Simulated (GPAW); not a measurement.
# H2 in line between two Pb chains: current against bias, fitted and tested on a withheld row

System: H2 in line between two Pb chains, 10 Pb and 2 H in the cell. Cell as run: a = 9.000, b = 9.000, c = 30.347 Å, angles 90.0, 90.0, 90.0°, 12 atoms. From the study “H2 in line between two Pb chains: converging a transmission”.

Method: GPAW LCAO, PAW setups; Landauer transmission from Green's functions with principal layers (ASE), zero bias; GPAW LCAO, PAW setups; Landauer transmission from Green's functions with principal layers (ASE), zero bias (GPAW 26.7.0). Settings shared by all rows: DZP basis, LDA, grid spacing 0.2 Å, smearing width 0.1 eV, energies (-3, 3, 0.075) eV, broadening 0.0001 eV, 1×1×3 SCF mesh, 13 k-points along the leads, period 8.7 Å, temperature 300 K. The geometry was built from estimated bond lengths and not relaxed, so the numbers describe this model structure. Spin-orbit coupling is left out, which matters for the heavy atoms here. The currents use the zero-bias T(E) throughout, which holds only while the bias is small against the distance to the nearest feature.

Current through one cell, from the zero-bias transmission. not self-consistent under bias; the bias window is split evenly.

Computed values, one withheld:

| bias (V) | current (μA) |
| --- | --- |
| 0.1 | 16.0 |
| 0.2 | 31.9 |
| 0.5 | 77.9 |
| 1 | ? |
| 1.5 | 199.5 |
| 2 | 247.8 |

**Question.** Choose a law, fit it, and give the withheld current (bias = 1 V).

**Law.** With a transmission fixed at zero bias and a window split evenly, the current is odd in the bias: the first term is the conductance and the next ones follow the change of the transmission across the window. In symbols, I = c1 V + c3 V³ + c5 V⁵, with current in μA.

**Fit.** Least squares on 5 rows gives c1 = 159.701, c3 = -15.62 and c5 = 1.6674.

| bias (V) | computed | fit | computed − fit |
| --- | --- | --- | --- |
| 0.1 | 16.0 | 15.95 | 0.05 |
| 0.2 | 31.9 | 31.82 | 0.08 |
| 0.5 | 77.9 | 77.95 | -0.05 |
| 1.5 | 199.5 | 199.50 | 0.00 |
| 2 | 247.8 | 247.80 | 0.00 |

In this fit the linear term is a conductance of 2.06 G₀ (G₀ = 77.48 μS).

**Prediction.** At bias = 1 V the law predicts 145.75 μA. The computed value is 145.3 μA, 0.45 below the prediction (0.3 % of it). The row lies between fitted rows, so this is an interpolation. The miss is 9.3 times the rms residual of the fit, 0.05.

The run (GPAW, transmission, LDA, LCAO, HPb5, 12 atoms, k-mesh 1×1×3, basis dzp, transverse mesh 1×1) took 32 s on 2 threads of Intel Xeon 6975P-C (Granite Rapids), shared host.

[Hosts, paths, dates, database ids (printed as entryN), source tags and the programs' standing remarks are cut or masked in the printed files.]
